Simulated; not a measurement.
# Simulated STM of Pt(531)

Aim: Tersoff-Hamann images and vacuum spectra of Pt(531).

Calculated with an electronic-structure code; plane-wave DFT, PBE, built-in PAW, in the first sound run; inputs show where later runs differ.

Most raw output is cut from this account.

## Step 1: The starting structure

The cell holds 11 atoms: 11 Pt. Cell: a = 4.801 Å, b = 4.801 Å, c = 23.626 Å, α = 90.0°, β = 90.0°, γ = 99.6°. Vacuum lies along c.

## Step 2: Relaxing the slab

The structure is relaxed first, because levels and dipoles at a surface follow the positions of the outer atoms.

input.yaml reads:

```yaml
crystal:
  lattice:
    - [4.8009999, 0.0, 0.0]
    - [-0.80016665, 4.73384974, 0.0]
    - [0.0, 0.0, 23.6260093571]
  atoms:
    - { symbol: Pt, position: [0.77142857, 0.62857143, 0.3597729888] }
    - { symbol: Pt, position: [0.02857143, 0.17142857, 0.387818391] }
    - { symbol: Pt, position: [0.28571429, 0.71428571, 0.4158637933] }
    - { symbol: Pt, position: [0.54285714, 0.25714286, 0.4439091955] }
    - { symbol: Pt, position: [0.8, 0.8, 0.4719545978] }
    - { symbol: Pt, position: [0.05714286, 0.34285714, 0.5] }
    - { symbol: Pt, position: [0.31428571, 0.88571429, 0.5280454022] }
    - { symbol: Pt, position: [0.57142857, 0.42857143, 0.5560908045] }
    - { symbol: Pt, position: [0.82857143, 0.97142857, 0.5841362067] }
    - { symbol: Pt, position: [0.08571429, 0.51428571, 0.612181609] }
    - { symbol: Pt, position: [0.34285714, 0.05714286, 0.6402270112] }
kpoints:
  mp_grid: { grid: [6, 6, 1] }
hamiltonian:
  xc: pbe
scf:
  occupations: { method: fermi_dirac, width: 0.1 }
  convergence: { dr2_threshold: 1.0e-08 }
efield:
  axis: 3
  dipole_correction: true
  ramp_position: 0.97
  ramp_width: 0.06
relax:
  f_tol: 0.015
  max_steps: 90
  constraints: [{ sites: [0, 1, 2] }]
output:
  write_potential: true
  write_density: true
  volumetric_format: npy
```

Command:

```
$ dft run input.yaml --threads 4 --pin off --max-ram 6144MiB --backend cpu --events-out ev --progress --plain --runs-dir out
```

Wall time 3.3 min (4 threads of Arm Neoverse V1, shared host); peak memory 1.9 GiB.

Relaxation path:

```
step  energy less that of the first step (eV)  largest force component (eV/Å)
   1                                   0.0000                          1.1224
   2                                  -0.2410                          0.6883
   3                                  -0.2842                          0.1299
   4                                  -0.2874                          0.0300
   5                                  -0.2876                          0.0073
```

The atoms that moved most (Å):

```
atom      dx      dy      dz  length
 Pt9  -0.100   0.036   0.258   0.279
 Pt8  -0.028   0.082   0.139   0.164
Pt11  -0.112   0.026  -0.062   0.131
Pt10  -0.052   0.059   0.080   0.112
 Pt4  -0.011  -0.004  -0.086   0.087
 Pt6  -0.036  -0.004   0.062   0.072
 Pt7  -0.019   0.049   0.010   0.053
 Pt5  -0.025  -0.005   0.039   0.046
```

Numbers from this step:

```
energy at zero smearing        : -137747.7695 eV
work function, upper face      : 5.404 eV
work function, lower face      : 5.341 eV
dipole along the normal        : -0.007991 e·Å
step between the vacuum levels : 0.06362 eV
```

The relaxation took 5 steps and lowered the energy by 0.29 eV; the largest force on the free atoms ends at 0.0073 eV/Å.

The work function of the upper face is 5.40 eV.

## Step 3: Images and spectra

This step: plane-wave DFT, PBE, built-in PAW; Tersoff-Hamann images.

In the Tersoff-Hamann model the current follows the density of the states between the Fermi level and the bias, at the tip's place. That density is a faint tail, so the mesh is dense, empty bands are added and converged tightly, and narrow windows give the spectrum.

input.yaml reads:

```yaml
crystal:
  lattice:
    - [4.8009999, 0.0, 0.0]
    - [-0.80016665, 4.73384974, 0.0]
    - [0.0, 0.0, 23.6260093571]
  atoms:
    - { symbol: Pt, position: [0.77142857, 0.62857143, 0.3597729888] }
    - { symbol: Pt, position: [0.02857143, 0.17142857, 0.387818391] }
    - { symbol: Pt, position: [0.28571429, 0.71428571, 0.4158637933] }
    - { symbol: Pt, position: [0.540443266, 0.2562326254, 0.440250232] }
    - { symbol: Pt, position: [0.7945637215, 0.7989144222, 0.4735870599] }
    - { symbol: Pt, position: [0.0495725638, 0.3419940586, 0.5026395328] }
    - { symbol: Pt, position: [0.3120552841, 0.8959889311, 0.5284879224] }
    - { symbol: Pt, position: [0.5684475441, 0.4459726393, 0.5619663544] }
    - { symbol: Pt, position: [0.8088999602, 0.9789632544, 0.595062424] }
    - { symbol: Pt, position: [0.0769930002, 0.5266650733, 0.6155533766] }
    - { symbol: Pt, position: [0.3204601044, 0.0625511479, 0.6375951222] }
kpoints:
  mp_grid: { grid: [14, 14, 1] }
hamiltonian:
  xc: pbe
scf:
  occupations: { method: fermi_dirac, width: 0.05 }
  convergence: { dr2_threshold: 1.0e-09 }
  n_extra_bands: 23
efield:
  axis: 3
  dipole_correction: true
  ramp_position: 0.97
  ramp_width: 0.06
output:
  band_densities:
    - { e_range: [-0.2, 0] }
    - { e_range: [-0.7, 0] }
    - { e_range: [-1.5, 0] }
    - { e_range: [0, 0.2] }
    - { e_range: [0, 0.7] }
    - { e_range: [0, 1.5] }
    - { e_range: [-2.0, -1.8] }
    - { e_range: [-1.8, -1.6] }
    - { e_range: [-1.6, -1.4] }
    - { e_range: [-1.4, -1.2] }
    - { e_range: [-1.2, -1.0] }
    - { e_range: [-1.0, -0.8] }
    - { e_range: [-0.8, -0.6] }
    - { e_range: [-0.6, -0.4] }
    - { e_range: [-0.4, -0.2] }
    - { e_range: [0.2, 0.4] }
    - { e_range: [0.4, 0.6] }
    - { e_range: [0.6, 0.8] }
    - { e_range: [0.8, 1.0] }
    - { e_range: [1.0, 1.2] }
    - { e_range: [1.2, 1.4] }
    - { e_range: [1.4, 1.6] }
    - { e_range: [1.6, 1.8] }
    - { e_range: [1.8, 2.0] }
  band_residual_tolerance: 0.0001
  dos: { projected: true, e_range: [-5, 4] }
  write_potential: true
  write_density: true
  volumetric_format: npy
```

Run time: 5.3 min. Hardware: 4 threads; peak memory 4.2 GiB.

This step gave:

| Quantity | Value |
| --- | --- |
| energy at zero smearing | -137747.7656 eV |
| work function, upper face | 5.422 eV |
| work function, lower face | 5.361 eV |
| dipole along the normal | -0.007622 e·Å |
| decay constant at -0.2 V | 1.251 Å⁻¹ |
| decay constant at -0.7 V | 1.295 Å⁻¹ |
| decay constant at -1.5 V | 1.322 Å⁻¹ |
| decay constant at +0.2 V | 1.259 Å⁻¹ |
| decay constant at +0.7 V | 1.247 Å⁻¹ |
| decay constant at +1.5 V | 1.116 Å⁻¹ |
| step between the vacuum levels | 0.06067 eV |

Tip height over the top atom over a1 and a2. Constant current at the density 2.252e-06 e/Å^3, sample bias +0.7 V.

Ten even steps from '_' (4.23 Å) to '@' (4.73 Å):
```
**##%%%%@@@@@@%%%%##**++==--::--==++
++**##%%%%%%%%%%##**++==--::::::--==
++**############**++==--::....::--==
==++************++==--::..__....::--
====++++**++++====--::..______..::--
--====++++======--::..__________..::
----==========--::::..__________..::
::----======----::::....________..::
::----==========----::....____....::
::--====++++++++====--::::........::
--====++++******++++==----::::..::::
--==++****######****++==----::::::--
==++**####%%%%%%####**++==----::----
++**##%%%%%%@@%%%%####**++==------==
++**##%%@@@@@@@@@@%%##**++==----====
**##%%@@@@@@@@@@@@%%##**++==----==++
**##%%@@@@@@@@@@@@%%##**++==----==++
**##%%@@@@@@@@@@%%##**++==------==++
```
Columns: a1 from 0 to 0.944; rows upwards: a2 from 0 to 0.944.

Tip height over the top atom over a1 and a2. Constant current at the density 9.350e-06 e/Å^3, sample bias +1.5 V.

Values in Å, 12 rows by 16 columns, each cell a mean:
```
4.54 4.58 4.61 4.63 4.64 4.64 4.62 4.59 4.55 4.51 4.46 4.43 4.41 4.42 4.45 4.49
4.51 4.55 4.58 4.60 4.61 4.60 4.58 4.55 4.51 4.46 4.42 4.39 4.38 4.39 4.42 4.47
4.48 4.51 4.54 4.55 4.55 4.54 4.52 4.49 4.44 4.40 4.37 4.35 4.34 4.36 4.39 4.43
4.45 4.48 4.50 4.51 4.51 4.50 4.48 4.44 4.40 4.37 4.34 4.32 4.32 4.34 4.37 4.41
4.43 4.45 4.47 4.48 4.48 4.47 4.45 4.42 4.39 4.35 4.33 4.31 4.32 4.33 4.36 4.39
4.42 4.45 4.47 4.48 4.48 4.47 4.46 4.43 4.40 4.37 4.35 4.33 4.33 4.34 4.36 4.39
4.44 4.46 4.49 4.50 4.51 4.51 4.50 4.48 4.45 4.42 4.40 4.37 4.36 4.37 4.38 4.41
4.46 4.49 4.52 4.54 4.55 4.56 4.55 4.53 4.50 4.47 4.44 4.41 4.40 4.39 4.40 4.43
4.50 4.53 4.57 4.59 4.61 4.61 4.61 4.59 4.56 4.52 4.48 4.45 4.43 4.42 4.43 4.46
4.52 4.56 4.60 4.63 4.64 4.65 4.64 4.62 4.59 4.55 4.51 4.47 4.45 4.44 4.45 4.48
4.55 4.59 4.62 4.65 4.66 4.67 4.66 4.63 4.60 4.56 4.51 4.48 4.45 4.45 4.46 4.50
4.55 4.59 4.63 4.65 4.66 4.66 4.65 4.63 4.59 4.54 4.50 4.46 4.44 4.44 4.46 4.50
```
Columns: a1 from 0 to 0.944; rows upwards: a2 from 0 to 0.944.

Tip height over the top atom over a1 and a2. Constant current at the density 1.388e-06 e/Å^3, sample bias -0.2 V.

Ten even steps from '0' (4.25 Å) to '9' (4.72 Å):
```
567889988765432234
456788877654321223
456677766543211123
345566655432100012
334555544321000012
233444443211000001
223344433211000001
223344443321100001
223444444332110011
234455555443221111
334566666654322112
345677777765432222
456778888776543223
456789998876543333
567899999876543334
567899999876543334
567899999876543334
567899998876433334
```
Columns: a1 from 0 to 0.944; rows upwards: a2 from 0 to 0.944.

Tip height over the top atom over a1 and a2. Constant current at the density 1.307e-04 e/Å^3, sample bias -0.7 V.

Ten even steps from '_' (2.45 Å) to '@' (3.33 Å):
```
**##%%%%@@@@@@@@%%##**++--::::::--==
++**##%%%%%%%%%%##**++==::......--==
++**####%%%%####**++==--....__..::==
++****########**++==--::______..::==
==++**********++==--::..______..::==
==++++****++++==--::..______..::--==
++++++++++++====--::..______..::--==
++++++++++++====--::....__....::--==
++++++++++++++====--::::....::----==
++++++********++++====--::::::----==
++++**************++++==----::----==
++++**############****++==--------==
++**####%%%%%%%%%%##****==--------==
++**##%%%%@@@@@@%%%%##**++==------==
++##%%%%@@@@@@@@@@%%##**++==------==
**##%%@@@@@@@@@@@@%%##**++==--::--==
**##%%@@@@@@@@@@@@%%##**++--::::--==
**##%%@@@@@@@@@@@@%%##**==--::::--==
```
Columns: a1 from 0 to 0.944; rows upwards: a2 from 0 to 0.944.

Density over a1 and a2. Constant height 4.5 Å over the top atom, sample bias -0.7 V.

Ten even steps from '0' (1.48 × 1e-6 e/Å³) to '9' (4.73 × 1e-6 e/Å³):
```
356788876542211112
345677765432100112
345566654321000012
234555543211000011
233444432210000001
223333322100000001
223333322100000001
223333322110000001
223333332211000011
223444433221100111
234455544332111112
234566665433211112
345677776543221112
345788887654321122
356789998754321122
456899998754321123
457899998754221123
456899987643211122
```
Columns: a1 from 0 to 0.944; rows upwards: a2 from 0 to 0.944.

The local density of states 4 A over the top atom by energy, zero at the Fermi level; values in e/(Å³ eV):

```
energy (eV)  mean over the cell  over Pt (atom 11)
      -1.90              2.6e-6             4.0e-6
      -1.70              4.1e-6             6.9e-6
      -1.50              3.7e-6             5.5e-6
      -1.30              4.6e-6             6.1e-6
      -1.10              4.9e-6             7.9e-6
      -0.90              6.2e-6             1.1e-5
      -0.70              8.2e-6             1.4e-5
      -0.50              7.7e-6             1.5e-5
      -0.30              1.3e-5             2.4e-5
      -0.10              2.4e-5             5.0e-5
       0.10              1.6e-5             3.5e-5
       0.30              1.1e-5             2.4e-5
       0.50              8.6e-6             1.6e-5
       0.70              7.8e-6             1.3e-5
       0.90              7.3e-6             1.1e-5
       1.10              6.5e-6             9.9e-6
       1.30              5.5e-5             8.3e-5
       1.50              6.5e-5             9.9e-5
       1.70              5.3e-5             8.4e-5
       1.90              5.5e-5             9.5e-5
```

States from -1.5 to 0 eV. The planar mean of the window's density by height over the top atom:

```
height over the top atom (Å)  planar mean of the window's density (e/Å³)
                        1.50                                      0.0104
                        1.75                                     0.00541
                        2.00                                     0.00278
                        2.25                                     0.00143
                        2.50                                      7.4e-4
                        2.75                                      3.8e-4
                        3.00                                      2.0e-4
                        3.25                                      1.0e-4
                        3.50                                      5.3e-5
                        3.75                                      2.7e-5
                        4.00                                      1.4e-5
                        4.25                                      7.3e-6
                        4.50                                      3.8e-6
                        4.75                                      1.9e-6
                        5.00                                      1.0e-6
                        5.25                                      5.2e-7
                        5.50                                      2.7e-7
                        5.75                                      1.4e-7
                        6.00                                      7.4e-8
                        6.25                                      3.9e-8
                        6.50                                      2.0e-8
                        6.75                                      1.1e-8
                        7.00                                      5.7e-9
```

Projected DOS per atom over height of the atomic layer and energy from the Fermi level. Layers: Pt Pt Pt Pt Pt Pt Pt Pt Pt Pt Pt from below.

Values in states/eV, 22 rows by 11 columns, each cell a mean:
```
0.26 0.19 0.19 0.20 0.19 0.24 0.20 0.20 0.19 0.17 0.24
0.20 0.19 0.18 0.18 0.21 0.19 0.19 0.20 0.17 0.19 0.17
0.19 0.26 0.22 0.20 0.22 0.23 0.23 0.20 0.22 0.26 0.19
0.19 0.21 0.19 0.20 0.19 0.20 0.20 0.19 0.19 0.20 0.18
0.31 0.22 0.22 0.24 0.25 0.19 0.26 0.22 0.22 0.21 0.31
0.34 0.27 0.26 0.28 0.26 0.23 0.27 0.27 0.25 0.26 0.34
0.38 0.28 0.28 0.28 0.25 0.24 0.25 0.29 0.27 0.29 0.34
0.32 0.32 0.29 0.24 0.26 0.23 0.24 0.24 0.30 0.34 0.29
0.63 0.62 0.62 0.59 0.55 0.58 0.53 0.62 0.71 0.70 0.76
2.04 1.69 1.64 1.51 1.68 1.72 1.69 1.48 1.44 1.60 1.90
2.88 2.48 1.68 1.71 1.94 2.14 1.68 1.59 1.74 2.26 2.23
2.84 2.10 1.27 1.78 1.26 1.17 1.35 1.80 1.44 1.98 2.38
2.19 1.62 1.31 1.45 1.19 1.27 1.32 1.62 1.64 1.70 2.00
2.02 1.78 1.68 1.18 1.36 1.43 1.41 1.25 1.88 1.80 1.57
1.72 1.85 1.48 1.10 1.33 1.34 1.27 1.11 1.60 1.81 1.44
2.23 1.73 1.41 1.35 1.09 1.30 1.13 1.38 1.47 1.92 1.76
2.57 1.84 1.72 1.74 1.56 1.58 1.51 1.61 1.62 1.75 1.94
1.79 1.81 1.85 1.43 1.72 1.63 1.47 1.57 1.71 1.63 1.72
1.34 1.67 1.85 1.50 1.48 1.62 1.54 1.40 1.71 1.48 1.94
1.20 1.74 1.89 2.10 1.48 1.52 1.54 1.83 1.76 1.64 1.86
0.77 1.29 1.36 1.52 1.39 1.23 1.31 1.63 1.41 1.43 1.46
0.57 0.97 1.26 1.41 1.30 1.26 1.33 1.37 1.22 1.03 0.88
```
Columns: height of the atomic layer (Å) from 8.5 to 15.1 (not evenly spaced); rows upwards: energy from the Fermi level (eV) from -4.97 to 3.92.

Band density in the cb plane at fractional x = 0.050, with atoms of Pt within 0.2 Å of it.

Ten steps, logarithmic in the rise over the least value, from '0' (0.00 Å⁻³) to '9' (0.16 Å⁻³), each cell a mean:
```
00000000112233443112222222444223321100000000
00000000112221122223332332232112221000000000
00000000123321234323332322233322211000000000
00000001123332245422221211357754321000000000
00000001123332245421222111479987531000000000
00000001122322233323565422589998531000000000
00000000112222222125898752589997531000000000
00000000112234543137999962478986421000000000
00000000012457875237999973246654211000000000
00000000123579987337999962123322211000000000
00000000124689998414678741222122221100000000
00000000123688997411344322343233322100000000
00000000113457875211111112454233332100000000
```
Columns run along c (16.0 Å, from fractional 0.17 to 0.85 of the cell), rows up along b (4.8 Å). Atoms in or near the plane, at fractional coordinates: Pt at (0.39, 0.17), Pt at (0.50, 0.34), Pt at (0.62, 0.53).

Band density in the cb plane at fractional x = 0.050, with atoms of Pt within 0.2 Å of it.

Values in Å⁻³, 7 rows by 16 columns, each cell a mean:
```
0.00 0.00 0.00 0.01 0.02 0.02 0.01 0.02 0.02 0.02 0.01 0.02 0.01 0.00 0.00 0.00
0.00 0.00 0.00 0.01 0.02 0.02 0.02 0.02 0.02 0.01 0.04 0.02 0.01 0.00 0.00 0.00
0.00 0.00 0.00 0.01 0.02 0.02 0.02 0.02 0.01 0.06 0.34 0.17 0.01 0.00 0.00 0.00
0.00 0.00 0.00 0.01 0.01 0.02 0.01 0.20 0.21 0.09 0.44 0.26 0.01 0.00 0.00 0.00
0.00 0.00 0.00 0.01 0.09 0.18 0.03 0.41 0.37 0.03 0.14 0.05 0.01 0.00 0.00 0.00
0.00 0.00 0.00 0.02 0.33 0.49 0.07 0.20 0.17 0.01 0.01 0.01 0.01 0.00 0.00 0.00
0.00 0.00 0.00 0.02 0.17 0.29 0.03 0.01 0.01 0.02 0.02 0.02 0.01 0.00 0.00 0.00
```
Columns run along c (16.0 Å, from fractional 0.17 to 0.85 of the cell), rows up along b (4.8 Å). Atoms in or near the plane, at fractional coordinates: Pt at (0.39, 0.17), Pt at (0.50, 0.34), Pt at (0.62, 0.53).

(Continued in part 2 of 2.)

[Logs are printed without paths, hosts, clocks, repeated set-up lines and the standing remarks that a program may print on its own settings, such as how far it seeks lower states.]

[Hosts, paths, dates, database ids (printed as entryN), source tags and the programs' standing remarks are cut or masked in the printed files.]
